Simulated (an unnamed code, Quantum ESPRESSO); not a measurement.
## TiOs in the Bh ordering: electron–phonon coupling with Quantum ESPRESSO

Aim: mode couplings and λ of TiOs in the Bh ordering by double-delta sums in Quantum ESPRESSO. The first relaxation steps of the session are not shown, so no cell shown is the starting entry, unless a step says so.

Main program and level: the unnamed code and Quantum ESPRESSO 7.5; DFT LDA, scalar-relativistic, plane waves, PAW, in the first sound run; inputs show where later runs differ.

Most raw output is cut from this account.

The structure was built from a prototype and need not be the compound's stable phase.

## (1) The cell after earlier relaxation steps

It takes space group P-6m2 (No. 187, hexagonal). The conventional cell has a = 2.856 Å, b = 2.856 Å, c = 4.083 Å, α = 90.00°, β = 90.00°, γ = 120.00°. Nearest to Os lie 6 Ti at 2.62 Å and 6 Os at 2.86 Å. Ti has 6 Os at 2.62 Å and 6 Ti at 2.86 Å nearest. Farther neighbours are not listed.

As a file:

```cif
data_structure
_symmetry_space_group_name_H-M 'P-6m2'
_symmetry_Int_Tables_number 187
_cell_length_a 2.8556
_cell_length_b 2.8556
_cell_length_c 4.0831
_cell_angle_alpha 90.000
_cell_angle_beta 90.000
_cell_angle_gamma 120.000
_cell_volume 28.84
loop_
_atom_site_label
_atom_site_type_symbol
_atom_site_symmetry_multiplicity
_atom_site_Wyckoff_symbol
_atom_site_fract_x
_atom_site_fract_y
_atom_site_fract_z
_atom_site_occupancy
Os1 Os 1 c 0.33333 0.66667 0.00000 1
Ti1 Ti 1 f 0.66667 0.33333 0.50000 1
```

## (2) Tight relaxation

Residual forces and stress shift phonon frequencies, so the cell is relaxed again, with tight thresholds and the mesh and smearing of this input. Earlier relaxation steps are not shown.

File input.yaml:

```yaml
crystal:
  lattice:
    - [2.8556429103, 0.0, 0.0]
    - [-1.4278214552, 2.4730593045, 0.0]
    - [0.0, 0.0, 4.0830887723]
  atoms:
    - { symbol: Os, position: [0.3333333333, 0.6666666667, 0.25] }
    - { symbol: Ti, position: [0.6666666667, 0.3333333333, 0.75] }
kpoints:
  mp_grid: { grid: [12, 12, 8] }
hamiltonian:
  xc: lda
scf:
  occupations: { method: methfessel_paxton, width: 0.2 }
output:
  forces: true
  stress: true
  eigenvalues: true
relax:
  adjacent_minimum: "off"
  f_tol: 0.001
  max_steps: 60
  cell: { stress_tol: 0.01 }
```

On the command line:

```bash
$ dft run input.yaml --threads 4 --pin off --max-ram 8192MiB --backend cpu --events-out ev --progress --plain --runs-dir out
```

The job ended after 4.4 s (4 threads of Arm Neoverse V2, shared host; peak memory 0.39 GiB).

Little changed from the start: no atom moved by 0.005 Å and no cell edge by 0.1 %.

Numbers from this step:

- pressure: 0.001663 GPa
- volume per atom: 14.42 Å³
- metallic on mesh: yes
- gap on the k-mesh: 0 eV

The largest force is now zero by symmetry and the largest stress component 0.0043 GPa.

## (3) Ground state with pw.x

ph.x needs a tightly converged ground state on the same k mesh; the cell is that of the step before.

This step: DFT LDA, scalar-relativistic, plane waves, GBRV ultrasoft pseudopotentials (Quantum ESPRESSO 7.5).

File pw.in:

```
&control
   calculation = 'scf'
   prefix = 'x'
   outdir = './tmp'
   pseudo_dir = './pseudo'
   tprnfor = .true.
   tstress = .true.
/
&system
   ibrav = 4
   celldm(1) = 5.39580323
   celldm(3) = 1.43002969
   nat = 2
   ntyp = 2
   ecutwfc = 45.0
   ecutrho = 360.0
   occupations = 'smearing'
   smearing = 'gaussian'
   degauss = 0.01469973
   nbnd = 24
/
&electrons
   conv_thr = 1.0d-11
   mixing_beta = 0.5
/
ATOMIC_SPECIES
 Os    190.2300  Os.upf
 Ti     47.8670  Ti.upf
ATOMIC_POSITIONS crystal
 Os     0.333333333   0.666666667   0.250000000
 Ti     0.666666667   0.333333333   0.750000000
K_POINTS automatic
 8 8 6 0 0 0
```

On the command line:

```bash
$ OMP_NUM_THREADS=1 mpirun -n 4 pw.x -nk 4 -in pw.in > pw.x.log
```

This step gave:

```
pressure : -0.1317 GPa
```

With these potentials, mesh and smearing the cell is at -0.13 GPa.

## (4) Second program, linear response: Gaussian smearing of 0.2 eV

ph.x gives each mode's frequency and linewidth; λ of a mode follows from Gaussian double-delta sums over the k mesh, here at four widths.

File ph.in:

```
phonons and couplings
&inputph
   prefix = 'x'
   outdir = './tmp'
   tr2_ph = 1.0d-15
   fildyn = 'x.dyn'
   fildvscf = 'dvscf'
   ldisp = .true.
   nq1 = 2
   nq2 = 2
   nq3 = 2
   electron_phonon = 'simple'
   el_ph_ngauss = 0
   el_ph_sigma = 0.00734986
   el_ph_nsigma = 4
   alpha_mix(1) = 0.5
   amass(1) = 190.23
   amass(2) = 47.867
/
```

On the command line:

```bash
$ OMP_NUM_THREADS=1 mpirun -n 4 ph.x -nk 4 -in ph.in > ph.x.log
```

Numbers from this step:

| Item | Value |
| --- | --- |
| highest frequency, solved or plainly interpolated | 331.0 cm⁻¹ |

As ph.x prints them, no sum rule imposed; at the zone centre the sum is no linewidth. Double-delta sums:

| q1 | q2 | q3 | star | mode | omega (meV) | lambda_q, sigma 0.1 eV | lambda_q, sigma 0.2 eV | lambda_q, sigma 0.3 eV | lambda_q, sigma 0.4 eV | half width at sigma 0.2 (meV) |
| --- | --- | --- | --- | --- | --- | --- | --- | --- | --- | --- |
| 0 | 0 | 0 | 1 | 1 | -0.9328 | 0 | 0 | 0 | 0 | 0 |
| 0 | 0 | 0 | 1 | 2 | -0.8341 | 0 | 0 | 0 | 0 | 0 |
| 0 | 0 | 0 | 1 | 3 | -0.8341 | 0 | 0 | 0 | 0 | 0 |
| 0 | 0 | 0 | 1 | 4 | 12.38 | 3.986 | 2.02 | 1.161 | 0.8563 | 0.8772 |
| 0 | 0 | 0 | 1 | 5 | 12.38 | 3.986 | 2.02 | 1.161 | 0.8563 | 0.8772 |
| 0 | 0 | 0 | 1 | 6 | 29.27 | 0.3487 | 0.2052 | 0.1471 | 0.127 | 0.4985 |
| 0 | 0 | 0.5 | 1 | 1 | -11.26 | -2.00e-4 | -0.0627 | -0.2529 | -0.3705 | 0.02254 |
| 0 | 0 | 0.5 | 1 | 2 | -11.26 | -2.00e-4 | -0.0627 | -0.2529 | -0.3705 | 0.02254 |
| 0 | 0 | 0.5 | 1 | 3 | 6.588 | 0.0953 | 0.2207 | 0.2529 | 0.2845 | 0.02717 |
| 0 | 0 | 0.5 | 1 | 4 | 6.588 | 0.0953 | 0.2207 | 0.2529 | 0.2845 | 0.02717 |
| 0 | 0 | 0.5 | 1 | 5 | 15.91 | 0 | 0.0089 | 0.0368 | 0.0549 | 0.006369 |
| 0 | 0 | 0.5 | 1 | 6 | 41.04 | 0.0056 | 0.0121 | 0.0127 | 0.0176 | 0.0579 |
| 0 | 0.5 | 0 | 3 | 1 | 8.577 | 0.7758 | 0.418 | 0.3313 | 0.2934 | 0.08722 |
| 0 | 0.5 | 0 | 3 | 2 | 11.02 | 1.733 | 1.184 | 0.8663 | 0.71 | 0.4077 |
| 0 | 0.5 | 0 | 3 | 3 | 15.26 | 0.2029 | 0.1655 | 0.1347 | 0.1458 | 0.1092 |
| 0 | 0.5 | 0 | 3 | 4 | 16.66 | 0.9401 | 0.607 | 0.4438 | 0.3757 | 0.4777 |
| 0 | 0.5 | 0 | 3 | 5 | 18.93 | 0.6147 | 0.2932 | 0.2149 | 0.2001 | 0.2979 |
| 0 | 0.5 | 0 | 3 | 6 | 36.14 | 0.6242 | 0.3434 | 0.2248 | 0.1786 | 1.272 |
| 0 | 0.5 | 0.5 | 3 | 1 | 5.139 | 0.1475 | 0.7192 | 1.561 | 2.237 | 0.05385 |
| 0 | 0.5 | 0.5 | 3 | 2 | 11.13 | 0.013 | 0.057 | 0.1146 | 0.1506 | 0.02002 |
| 0 | 0.5 | 0.5 | 3 | 3 | 13.93 | 2.00e-4 | 0.0122 | 0.0439 | 0.0657 | 0.006741 |
| 0 | 0.5 | 0.5 | 3 | 4 | 22.39 | 6.00e-4 | 0.0335 | 0.1008 | 0.1488 | 0.0476 |
| 0 | 0.5 | 0.5 | 3 | 5 | 22.53 | 0.0149 | 0.0481 | 0.0814 | 0.1155 | 0.06919 |
| 0 | 0.5 | 0.5 | 3 | 6 | 34.34 | 7.00e-4 | 0.0436 | 0.1072 | 0.1346 | 0.1457 |

## (5) Electron–phonon run: Gaussian smearing of 0.2 eV

A first run on coarse meshes.

This step: DFT LDA, scalar-relativistic, plane waves, PAW (unnamed code).

File input.yaml:

```yaml
crystal:
  lattice:
    - [2.8553361022, 0.0, 0.0]
    - [-1.4276680511, 2.4727936008, 0.0]
    - [0.0, 0.0, 4.0832153927]
  atoms:
    - { symbol: Os, position: [0.3333333333, 0.6666666667, 0.25] }
    - { symbol: Ti, position: [0.6666666667, 0.3333333333, 0.75] }
kpoints:
  mp_grid: { grid: [6, 6, 4] }
hamiltonian:
  xc: lda
scf:
  occupations: { method: gaussian, width: 0.2 }
output:
  eigenvalues: true
phonons:
  method: dfpt
  qmesh: [2, 2, 2]
  temperatures: { t_max: 1000, t_step: 50 }
  qpath:
    path:
      - [[0.0, 0.0, 0.0], [0.5, 0.0, 0.0], [0.33333333, 0.33333333, 0.0], [0.0, 0.0, 0.0], [0.0, 0.0, 0.5], [0.5, 0.0, 0.5], [0.33333333, 0.33333333, 0.5], [0.0, 0.0, 0.5]]
      - [[0.5, 0.0, 0.5], [0.5, 0.0, 0.0]]
      - [[0.33333333, 0.33333333, 0.5], [0.33333333, 0.33333333, 0.0]]
    npoints: 10
  electrical_resistivity:
    mesh: [12, 12, 8]
    temperatures: [20.0, 50.0, 77.0, 100.0, 150.0, 200.0, 300.0, 400.0, 600.0, 800.0]
  electron_occupations: "off"
```

On the command line:

```bash
$ dft run input.yaml --threads 4 --pin off --max-ram 8192MiB --backend cpu --events-out ev --progress --plain --runs-dir out
```

Wall time 11 s (4 threads); peak memory 0.43 GiB.

The run ended with an error.

The program's message: “electrical resistivity: the mode of lowest frequency at the wavevector [0.3333, 0.3333, -0.5000] is imaginary, -75.92 cm⁻¹ (written negative): the force constants describe an unstable lattice; relax t …”

The run stops because a mode is imaginary on the scattering mesh, where no scattering rate is defined; denser k meshes, other smearings and, between solved wavevectors, finer q meshes show whether the instability is real.

## (6) Ground state with pw.x

This step: DFT LDA, scalar-relativistic, plane waves, GBRV ultrasoft pseudopotentials (Quantum ESPRESSO 7.5).

Edit pw.in of step 3 so:

```diff
@@ -32,2 +32,2 @@
 K_POINTS automatic
- 8 8 6 0 0 0
+ 12 12 8 0 0 0
```

The mesh is denser.

On the command line:

```bash
$ OMP_NUM_THREADS=1 mpirun -n 4 pw.x -nk 4 -in pw.in > pw.x.log
```

Numbers from this step:

- pressure: 0.03767 GPa

With these potentials, mesh and smearing the cell is at 0.038 GPa.

## (7) Phonons and couplings with ph.x: Gaussian smearing of 0.2 eV

ph.in is that of step 4.

On the command line:

```bash
$ OMP_NUM_THREADS=1 mpirun -n 4 ph.x -nk 4 -in ph.in > ph.x.log
```

This step gave:

| Item | Value |
| --- | --- |
| highest frequency, solved or plainly interpolated | 303.4 cm⁻¹ |

As ph.x prints them, no sum rule imposed; at the zone centre the sum is no linewidth. Double-delta sums:

| q1 | q2 | q3 | star | mode | omega (meV) | lambda_q, sigma 0.1 eV | lambda_q, sigma 0.2 eV | lambda_q, sigma 0.3 eV | lambda_q, sigma 0.4 eV | half width at sigma 0.2 (meV) |
| --- | --- | --- | --- | --- | --- | --- | --- | --- | --- | --- |
| 0 | 0 | 0 | 1 | 1 | -0.9276 | 0 | 0 | 0 | 0 | 0 |
| 0 | 0 | 0 | 1 | 2 | -0.8549 | 0 | 0 | 0 | 0 | 0 |
| 0 | 0 | 0 | 1 | 3 | -0.8549 | 0 | 0 | 0 | 0 | 0 |
| 0 | 0 | 0 | 1 | 4 | 14.4 | 2.171 | 0.9702 | 0.6512 | 0.544 | 0.579 |
| 0 | 0 | 0 | 1 | 5 | 14.4 | 2.171 | 0.9702 | 0.6512 | 0.544 | 0.579 |
| 0 | 0 | 0 | 1 | 6 | 29.03 | 0.6305 | 0.2441 | 0.1522 | 0.122 | 0.5917 |
| 0 | 0 | 0.5 | 1 | 1 | -11.57 | -0.0512 | -0.1791 | -0.3442 | -0.4376 | 0.06898 |
| 0 | 0 | 0.5 | 1 | 2 | -11.57 | -0.0512 | -0.1791 | -0.3442 | -0.4376 | 0.06898 |
| 0 | 0 | 0.5 | 1 | 3 | 6.012 | 0.1754 | 0.2848 | 0.3479 | 0.366 | 0.02961 |
| 0 | 0 | 0.5 | 1 | 4 | 6.012 | 0.1754 | 0.2848 | 0.3479 | 0.366 | 0.02961 |
| 0 | 0 | 0.5 | 1 | 5 | 15.83 | 0.0258 | 0.0358 | 0.0524 | 0.0605 | 0.02581 |
| 0 | 0 | 0.5 | 1 | 6 | 37.61 | 0.0201 | 0.0308 | 0.0499 | 0.0621 | 0.1255 |
| 0 | 0.5 | 0 | 3 | 1 | 8.03 | 0.6651 | 0.5699 | 0.4538 | 0.3943 | 0.1057 |
| 0 | 0.5 | 0 | 3 | 2 | 10.99 | 1.175 | 0.7609 | 0.6017 | 0.5321 | 0.2647 |
| 0 | 0.5 | 0 | 3 | 3 | 14.2 | 0.1533 | 0.1555 | 0.1743 | 0.1995 | 0.0902 |
| 0 | 0.5 | 0 | 3 | 4 | 16.79 | 0.915 | 0.5667 | 0.4482 | 0.4105 | 0.4598 |
| 0 | 0.5 | 0 | 3 | 5 | 18.98 | 0.3943 | 0.2522 | 0.1957 | 0.1873 | 0.2613 |
| 0 | 0.5 | 0 | 3 | 6 | 37.3 | 0.3732 | 0.2447 | 0.1769 | 0.1515 | 0.9799 |
| 0 | 0.5 | 0.5 | 3 | 1 | -0.4501 | 0 | 0 | 0 | 0 | 0.09123 |
| 0 | 0.5 | 0.5 | 3 | 2 | 10.71 | 0.2198 | 0.1566 | 0.1663 | 0.1764 | 0.05165 |
| 0 | 0.5 | 0.5 | 3 | 3 | 13.41 | 0.0355 | 0.0402 | 0.0604 | 0.0732 | 0.0208 |
| 0 | 0.5 | 0.5 | 3 | 4 | 21.14 | 0.1636 | 0.1115 | 0.153 | 0.1788 | 0.1433 |
| 0 | 0.5 | 0.5 | 3 | 5 | 22.07 | 0.2076 | 0.123 | 0.1409 | 0.163 | 0.1724 |
| 0 | 0.5 | 0.5 | 3 | 6 | 34.74 | 0.0262 | 0.05 | 0.0982 | 0.1235 | 0.1736 |

For the highest frequency, solved or plainly interpolated, step 4 gave 331 cm⁻¹; this run, with k-mesh 12×12×8, gives 303 cm⁻¹ (-8 %).

## (8) Results

```json
{
 "phonon run of the rows without a label of their own": "LDA, q 2×2×2, k 12×12×8"
}
```

What this shows: In the run with Gaussian smearing of 0.2 eV: a mode at q = (0, 0, 0.5) is imaginary, 93.3i cm⁻¹, so the lattice is unstable on these meshes and at this level, and no λ is read from its Gaussian sums. Spin–orbit coupling, left out here, matters for Os. The phonon runs are not spin-polarised. The structure was built by hand as an ordered model, and its stability against other phases was not tested.

[Logs are printed without paths, hosts, clocks, repeated set-up lines and the standing remarks that a program may print on its own settings, such as how far it seeks lower states.]

[Hosts, paths, dates, database ids (printed as entryN), source tags and the programs' standing remarks are cut or masked in the printed files.]
